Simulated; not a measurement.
The electronic bands computed for C wire along [100], 9 atoms a period, H-terminated.

Level of theory: DFT r2SCAN, plane waves, PAW; bands of a perfect wire at the PBE geometry. Settings: cutoff 500 eV, 1×1×17 k-mesh, Fermi-Dirac occupations, smearing width 0.05 eV.

Electronic bands along the path, in eV, zero at the Fermi level:

```csv
point,band 21,band 22,band 23,band 24,band 25,band 26,band 27,band 28
Γ,-4.76,-3.60,-2.51,-2.51,2.47,3.58,3.61,3.61
halfway,-4.67,-3.32,-3.30,-3.30,3.20,4.18,4.18,4.25
Z,-4.30,-4.16,-4.16,-3.65,4.79,5.16,5.44,5.60
```

Describe the result.

On this path the gap is direct, 4.98 eV, with the valence top at Γ and the conduction bottom at Γ. The 48 valence electrons fill 24 bands exactly, which allows a gap.

The run (SCF and bands, r2SCAN, H4C3, 21 atoms, k-mesh 1×1×17, cutoff 500 eV) took 19 s on 8 threads of Intel Xeon Platinum 8259CL at 2.50GHz (Skylake/Cascade Lake), shared host.

[Logs are printed without paths, hosts, clocks, repeated set-up lines and the standing remarks that a program may print on its own settings, such as how far it seeks lower states.]

[Hosts, paths, dates, database ids (printed as entryN), source tags and the programs' standing remarks are cut or masked in the printed files.]
